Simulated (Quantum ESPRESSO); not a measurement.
# 1T-ZrS2, 1 layer: a series in biaxial strain, part 5 of 6

Wanted: a table for 1T-ZrS2, 1 layer against biaxial strain, and what can be fitted to it.

Quantum ESPRESSO 7.5; plane-wave DFT, PBE, GBRV ultrasoft pseudopotentials.

So far. Step 6 (Bands along a path, -4 %): Along this path the valence top lies at Γ and the conduction bottom at M. Step 7 (Relaxing the ions, -3 %): The relaxation lowers the energy by 11 meV an atom.

## 9. Relaxation with pw.x, 3 %

File m7.relax.in:

```
&control
  prefix = 'm7.relax'
  outdir = './out'
  pseudo_dir = './pseudo'
  nstep = 40
  forc_conv_thr = 0.0003
  calculation = 'relax'
  tstress = .true.
/
&system
  ibrav = 0
  nat = 3
  ntyp = 2
  ecutwfc = 50
  ecutrho = 250
  occupations = 'smearing'
  smearing = 'fd'
  degauss = 0.002
/
&electrons
  conv_thr = 1e-09
  mixing_beta = 0.4
  electron_maxstep = 120
  mixing_mode = 'plain'
/
&ions
/
ATOMIC_SPECIES
  S   32.0600  s_pbe_v1.4.uspp.F.UPF
  Zr  91.2240  zr_pbe_v1.uspp.F.UPF
CELL_PARAMETERS angstrom
  3.79475505012000 0.00000000000000 0.00000000000000
  -1.89737752506000 3.28635427454000 0.00000000000000
  0.00000000000000 0.00000000000000 18.15080413000000
ATOMIC_POSITIONS crystal
  S   0.666666666700 0.333333333300 0.420246607000
  Zr  0.000000000000 0.000000000000 0.500000000000
  S   0.333333333300 0.666666666700 0.579753393000
K_POINTS automatic
  12 12 1 0 0 0
```

Run with:

```console
$ OMP_NUM_THREADS=1 mpirun -n 4 pw.x -nk 4 -in m7.relax.in > m7.relax.out
```

Output:

```text
[banner, memory and clock lines left out]
Program PWSCF v.7.5 starts
[...]
Message from routine setup:
[...]
number of electrons       =        24.00
     number of Kohn-Sham states=           16
     kinetic-energy cutoff     =      50.0000  Ry
     charge density cutoff     =     250.0000  Ry
[...]
number of k points=    19  Fermi-Dirac smearing, width (Ry)=  0.0020
[...]
Dense  grid:   101777 G-vectors     FFT dimensions: (  40,  40, 180)
[...]
negative rho (up, down):  6.048E-02 0.000E+00
     Starting wfcs are   21 randomized atomic wfcs
[...]
negative rho (up, down):  6.156E-02 0.000E+00
[...]
estimated scf accuracy    <       0.25887398 Ry
[...]
negative rho (up, down):  6.202E-02 0.000E+00
[...]
estimated scf accuracy    <       0.10256814 Ry
[...]
negative rho (up, down):  6.293E-02 0.000E+00
[...]
estimated scf accuracy    <       0.00782761 Ry
[...]
negative rho (up, down):  6.313E-02 0.000E+00
[...]
estimated scf accuracy    <       0.00403070 Ry
[...]
negative rho (up, down):  6.348E-02 0.000E+00
[...]
estimated scf accuracy    <       0.00256105 Ry
[...]
negative rho (up, down):  6.344E-02 0.000E+00
[...]
estimated scf accuracy    <       0.00000538 Ry
[...]
negative rho (up, down):  6.341E-02 0.000E+00
[...]
estimated scf accuracy    <       0.00002585 Ry
[...]
negative rho (up, down):  6.341E-02 0.000E+00
[...]
estimated scf accuracy    <       0.00000115 Ry
[...]
negative rho (up, down):  6.340E-02 0.000E+00
[...]
estimated scf accuracy    <       0.00000006 Ry
[...]
negative rho (up, down):  6.340E-02 0.000E+00
[...]
estimated scf accuracy    <       0.00000004 Ry
[...]
negative rho (up, down):  6.340E-02 0.000E+00
[...]
the Fermi energy is    -1.8813 ev
!    total energy              =    -147.68767960 Ry
     estimated scf accuracy    <          7.7E-10 Ry
     smearing contrib. (-TS)   =      -0.00000000 Ry
     internal energy E=F+TS    =    -147.68767960 Ry
[...]
one-electron contribution =    -589.81003578 Ry
     hartree contribution      =     294.81599306 Ry
     xc contribution           =     -34.54096105 Ry
     ewald contribution        =     181.84732418 Ry
     convergence has been achieved in  11 iterations
     negative rho (up, down):  6.340E-02 0.000E+00
[...]
Total force =     0.027932     Total SCF correction =     0.000065
[...]
negative rho (up, down):  6.340E-02 0.000E+00
[...]
negative rho (up, down):  6.340E-02 0.000E+00
[...]
negative rho (up, down):  6.340E-02 0.000E+00
[...]
estimated scf accuracy    <       0.00005477 Ry
[...]
negative rho (up, down):  6.340E-02 0.000E+00
[...]
estimated scf accuracy    <       0.00002122 Ry
[...]
negative rho (up, down):  6.340E-02 0.000E+00
[...]
estimated scf accuracy    <       0.00000093 Ry
[...]
negative rho (up, down):  6.340E-02 0.000E+00
[...]
estimated scf accuracy    <       0.00000064 Ry
[...]
negative rho (up, down):  6.340E-02 0.000E+00
[...]
estimated scf accuracy    <       0.00000011 Ry
[...]
negative rho (up, down):  6.340E-02 0.000E+00
[...]
estimated scf accuracy    <          4.6E-09 Ry
[...]
negative rho (up, down):  6.340E-02 0.000E+00
[...]
the Fermi energy is    -1.8419 ev
!    total energy              =    -147.68838340 Ry
     estimated scf accuracy    <          5.3E-10 Ry
     smearing contrib. (-TS)   =      -0.00000000 Ry
     internal energy E=F+TS    =    -147.68838340 Ry
[...]
one-electron contribution =    -591.44333871 Ry
     hartree contribution      =     295.63901587 Ry
     xc contribution           =     -34.55156943 Ry
     ewald contribution        =     182.66750887 Ry
     convergence has been achieved in   7 iterations
     negative rho (up, down):  6.340E-02 0.000E+00
[...]
Total force =     0.022487     Total SCF correction =     0.000059
[...]
negative rho (up, down):  6.340E-02 0.000E+00
[...]
WARNING: bfgs curvature condition failed, Theta= 0.994
[...]
negative rho (up, down):  6.340E-02 0.000E+00
[...]
negative rho (up, down):  6.340E-02 0.000E+00
[...]
estimated scf accuracy    <       0.00006727 Ry
[...]
negative rho (up, down):  6.340E-02 0.000E+00
[...]
estimated scf accuracy    <       0.00002625 Ry
[...]
negative rho (up, down):  6.340E-02 0.000E+00
[...]
estimated scf accuracy    <       0.00000113 Ry
[...]
negative rho (up, down):  6.340E-02 0.000E+00
[...]
estimated scf accuracy    <       0.00000083 Ry
[...]
negative rho (up, down):  6.340E-02 0.000E+00
[...]
estimated scf accuracy    <       0.00000012 Ry
[...]
negative rho (up, down):  6.340E-02 0.000E+00
[...]
estimated scf accuracy    <          4.3E-09 Ry
[...]
negative rho (up, down):  6.340E-02 0.000E+00
[...]
estimated scf accuracy    <          6.4E-10 Ry
[...]
negative rho (up, down):  6.340E-02 0.000E+00
[...]
the Fermi energy is    -1.7982 ev
!    total energy              =    -147.68898222 Ry
     estimated scf accuracy    <          1.0E-11 Ry
     smearing contrib. (-TS)   =      -0.00000000 Ry
     internal energy E=F+TS    =    -147.68898222 Ry
[...]
one-electron contribution =    -593.23844827 Ry
     hartree contribution      =     296.54360321 Ry
     xc contribution           =     -34.56328762 Ry
     ewald contribution        =     183.56915046 Ry
     convergence has been achieved in   8 iterations
     negative rho (up, down):  6.340E-02 0.000E+00
[...]
Total force =     0.016484     Total SCF correction =     0.000005
[...]
negative rho (up, down):  6.340E-02 0.000E+00
[...]
negative rho (up, down):  6.340E-02 0.000E+00
[...]
negative rho (up, down):  6.339E-02 0.000E+00
[...]
estimated scf accuracy    <       0.00016089 Ry
[...]
negative rho (up, down):  6.340E-02 0.000E+00
[...]
estimated scf accuracy    <       0.00006651 Ry
[...]
negative rho (up, down):  6.340E-02 0.000E+00
[...]
estimated scf accuracy    <       0.00000284 Ry
[...]
negative rho (up, down):  6.340E-02 0.000E+00
[...]
estimated scf accuracy    <       0.00000240 Ry
[...]
negative rho (up, down):  6.340E-02 0.000E+00
[...]
estimated scf accuracy    <       0.00000024 Ry
[...]
negative rho (up, down):  6.341E-02 0.000E+00
[...]
estimated scf accuracy    <          4.5E-09 Ry
[...]
negative rho (up, down):  6.341E-02 0.000E+00
[...]
estimated scf accuracy    <          7.9E-10 Ry
[...]
negative rho (up, down):  6.341E-02 0.000E+00
[...]
estimated scf accuracy    <          8.6E-11 Ry
[...]
negative rho (up, down):  6.341E-02 0.000E+00
[...]
the Fermi energy is    -1.9471 ev
!    total energy              =    -147.68953215 Ry
     estimated scf accuracy    <          2.9E-12 Ry
     smearing contrib. (-TS)   =      -0.00000000 Ry
     internal energy E=F+TS    =    -147.68953215 Ry
[...]
one-electron contribution =    -595.92885208 Ry
     hartree contribution      =     297.89990876 Ry
     xc contribution           =     -34.58098462 Ry
     ewald contribution        =     184.92039579 Ry
     convergence has been achieved in   9 iterations
     negative rho (up, down):  6.341E-02 0.000E+00
[...]
Total force =     0.007363     Total SCF correction =     0.000002
[...]
negative rho (up, down):  6.341E-02 0.000E+00
[...]
negative rho (up, down):  6.340E-02 0.000E+00
[...]
negative rho (up, down):  6.340E-02 0.000E+00
[...]
estimated scf accuracy    <       0.00010401 Ry
[...]
negative rho (up, down):  6.340E-02 0.000E+00
[...]
estimated scf accuracy    <       0.00004007 Ry
[...]
negative rho (up, down):  6.340E-02 0.000E+00
[...]
estimated scf accuracy    <       0.00000176 Ry
[...]
negative rho (up, down):  6.340E-02 0.000E+00
[...]
estimated scf accuracy    <       0.00000146 Ry
[...]
negative rho (up, down):  6.341E-02 0.000E+00
[...]
estimated scf accuracy    <       0.00000014 Ry
[...]
negative rho (up, down):  6.341E-02 0.000E+00
[...]
estimated scf accuracy    <          2.0E-09 Ry
[...]
negative rho (up, down):  6.341E-02 0.000E+00
[...]
estimated scf accuracy    <          8.3E-10 Ry
[...]
negative rho (up, down):  6.341E-02 0.000E+00
[...]
the Fermi energy is    -1.8935 ev
!    total energy              =    -147.68966767 Ry
     estimated scf accuracy    <          3.8E-11 Ry
     smearing contrib. (-TS)   =      -0.00000000 Ry
     internal energy E=F+TS    =    -147.68966767 Ry
[...]
one-electron contribution =    -598.09838672 Ry
     hartree contribution      =     298.99399988 Ry
     xc contribution           =     -34.59537103 Ry
     ewald contribution        =     186.01009020 Ry
     convergence has been achieved in   8 iterations
     negative rho (up, down):  6.341E-02 0.000E+00
[...]
Total force =     0.000085     Total SCF correction =     0.000010
[...]
negative rho (up, down):  6.341E-02 0.000E+00
[...]
negative rho (up, down):  6.341E-02 0.000E+00
[...]
negative rho (up, down):  6.341E-02 0.000E+00
[...]
estimated scf accuracy    <       0.00000002 Ry
[...]
negative rho (up, down):  6.341E-02 0.000E+00
[...]
estimated scf accuracy    <          6.9E-09 Ry
[...]
negative rho (up, down):  6.341E-02 0.000E+00
[...]
estimated scf accuracy    <          2.6E-10 Ry
[...]
negative rho (up, down):  6.341E-02 0.000E+00
[...]
estimated scf accuracy    <          2.3E-10 Ry
[...]
negative rho (up, down):  6.341E-02 0.000E+00
[...]
estimated scf accuracy    <          1.3E-11 Ry
[...]
negative rho (up, down):  6.341E-02 0.000E+00
[...]
the Fermi energy is    -1.8942 ev
!    total energy              =    -147.68966769 Ry
     estimated scf accuracy    <          3.9E-13 Ry
     smearing contrib. (-TS)   =      -0.00000000 Ry
     internal energy E=F+TS    =    -147.68966769 Ry
[...]
one-electron contribution =    -598.07360215 Ry
     hartree contribution      =     298.98147384 Ry
     xc contribution           =     -34.59520718 Ry
     ewald contribution        =     185.99766780 Ry
     convergence has been achieved in   6 iterations
     negative rho (up, down):  6.341E-02 0.000E+00
[...]
Total force =     0.000003     Total SCF correction =     0.000001
[...]
negative rho (up, down):  6.341E-02 0.000E+00
[...]
```

It took 87 s on 4 MPI ranks of Intel Xeon Platinum 8488C (Sapphire Rapids), shared host; peak memory 0.76 GiB.

Relaxation path:

```tsv
step	energy less that of the first step (eV)	largest force (eV/Å)
1	0.0000	0.5078
2	-0.0096	0.4088
3	-0.0177	0.2997
4	-0.0252	0.1339
5	-0.0270	0.0015
6	-0.0270	0.0001
```

The atoms that moved most (Å):

```tsv
atom	dx	dy	dz	length
S1	0.000	0.000	0.053	0.053
S3	0.000	0.000	-0.053	0.053
```

The relaxed structure:

```
CELL_PARAMETERS angstrom
3.79476 0.00000 0.00000
-1.89738 3.28635 0.00000
0.00000 0.00000 18.15080
ATOMIC_POSITIONS crystal
S 0.66667 0.33333 0.42316
Zr 0.00000 0.00000 0.50000
S 0.33333 0.66667 0.57684
```

The relaxation lowers the energy by 9 meV an atom.

Numbers from this step:

| Quantity | Value |
| --- | --- |
| free energy | -2009.4203 eV |
| Fermi energy | -1.894 eV |

## 10. Ground state, 3 %

File m7.scf.in:

```
&control
  prefix = 'm7.scf'
  outdir = './out'
  pseudo_dir = './pseudo'
  calculation = 'scf'
  tprnfor = .true.
/
&system
  ibrav = 0
  nat = 3
  ntyp = 2
  ecutwfc = 40
  ecutrho = 200
  occupations = 'smearing'
  smearing = 'fd'
  degauss = 0.002
  nbnd = 16
/
&electrons
  conv_thr = 1e-09
  mixing_beta = 0.4
  electron_maxstep = 120
  mixing_mode = 'plain'
/
ATOMIC_SPECIES
  S   32.0600  s_pbe_v1.4.uspp.F.UPF
  Zr  91.2240  zr_pbe_v1.uspp.F.UPF
CELL_PARAMETERS angstrom
  3.79475505012000 0.00000000000000 0.00000000000000
  -1.89737752506000 3.28635427454000 0.00000000000000
  0.00000000000000 0.00000000000000 18.15080413000000
ATOMIC_POSITIONS crystal
  S   0.666666666700 0.333333333300 0.423164226000
  Zr  0.000000000000 0.000000000000 0.500000000000
  S   0.333333333300 0.666666666700 0.576835774000
K_POINTS automatic
  12 12 1 0 0 0
```

Run with:

```console
$ OMP_NUM_THREADS=1 mpirun -n 4 pw.x -nk 4 -in m7.scf.in > m7.scf.out
```

Output:

```text
[banner, memory and clock lines left out]
Program PWSCF v.7.5 starts
[...]
Message from routine setup:
[...]
number of electrons       =        24.00
     number of Kohn-Sham states=           16
     kinetic-energy cutoff     =      40.0000  Ry
     charge density cutoff     =     200.0000  Ry
[...]
number of k points=    19  Fermi-Dirac smearing, width (Ry)=  0.0020
[...]
Dense  grid:    72809 G-vectors     FFT dimensions: (  36,  36, 160)
[...]
negative rho (up, down):  5.942E-02 0.000E+00
     Starting wfcs are   21 randomized atomic wfcs
[...]
negative rho (up, down):  6.058E-02 0.000E+00
[...]
estimated scf accuracy    <       0.24787093 Ry
[...]
negative rho (up, down):  6.111E-02 0.000E+00
[...]
estimated scf accuracy    <       0.07611416 Ry
[...]
negative rho (up, down):  6.192E-02 0.000E+00
[...]
estimated scf accuracy    <       0.00674427 Ry
[...]
negative rho (up, down):  6.239E-02 0.000E+00
[...]
estimated scf accuracy    <       0.00191533 Ry
[...]
negative rho (up, down):  6.255E-02 0.000E+00
[...]
estimated scf accuracy    <       0.00066239 Ry
[...]
negative rho (up, down):  6.251E-02 0.000E+00
[...]
estimated scf accuracy    <       0.00001248 Ry
[...]
negative rho (up, down):  6.251E-02 0.000E+00
[...]
estimated scf accuracy    <       0.00000704 Ry
[...]
negative rho (up, down):  6.249E-02 0.000E+00
[...]
estimated scf accuracy    <       0.00000021 Ry
[...]
negative rho (up, down):  6.249E-02 0.000E+00
[...]
estimated scf accuracy    <       0.00000023 Ry
[...]
negative rho (up, down):  6.249E-02 0.000E+00
[...]
estimated scf accuracy    <       0.00000006 Ry
[...]
negative rho (up, down):  6.249E-02 0.000E+00
[...]
estimated scf accuracy    <          4.8E-09 Ry
[...]
negative rho (up, down):  6.249E-02 0.000E+00
[...]
estimated scf accuracy    <          2.7E-09 Ry
[...]
negative rho (up, down):  6.249E-02 0.000E+00
[...]
the Fermi energy is    -1.8941 ev
!    total energy              =    -147.68959801 Ry
     estimated scf accuracy    <          3.2E-10 Ry
     smearing contrib. (-TS)   =      -0.00000000 Ry
     internal energy E=F+TS    =    -147.68959801 Ry
[...]
one-electron contribution =    -598.07328536 Ry
     hartree contribution      =     298.98113889 Ry
     xc contribution           =     -34.59511936 Ry
     ewald contribution        =     185.99766781 Ry
     convergence has been achieved in  13 iterations
     negative rho (up, down):  6.249E-02 0.000E+00
[...]
Total force =     0.000107     Total SCF correction =     0.000052
[...]
```

Elapsed: 15 s, on 4 MPI ranks; peak memory 0.57 GiB.

Numbers from this step:

- free energy: -2009.4193 eV
- valence top, on the run's zero: -2.553 eV
- conduction bottom, on the run's zero: -1.046 eV
- gap by band count: 1.508 eV

(Continued in part 6 of 6.)

[Logs are printed without paths, hosts, clocks, repeated set-up lines and the standing remarks that a program may print on its own settings, such as how far it seeks lower states.]

[Hosts, paths, dates, database ids (printed as entryN), source tags and the programs' standing remarks are cut or masked in the printed files.]

[Maps of the electrostatic potential energy from the unnamed code leave out the sawtooth potential of an applied field or a dipole correction, so their vacuum need not be flat; planar profiles and work functions include it.]
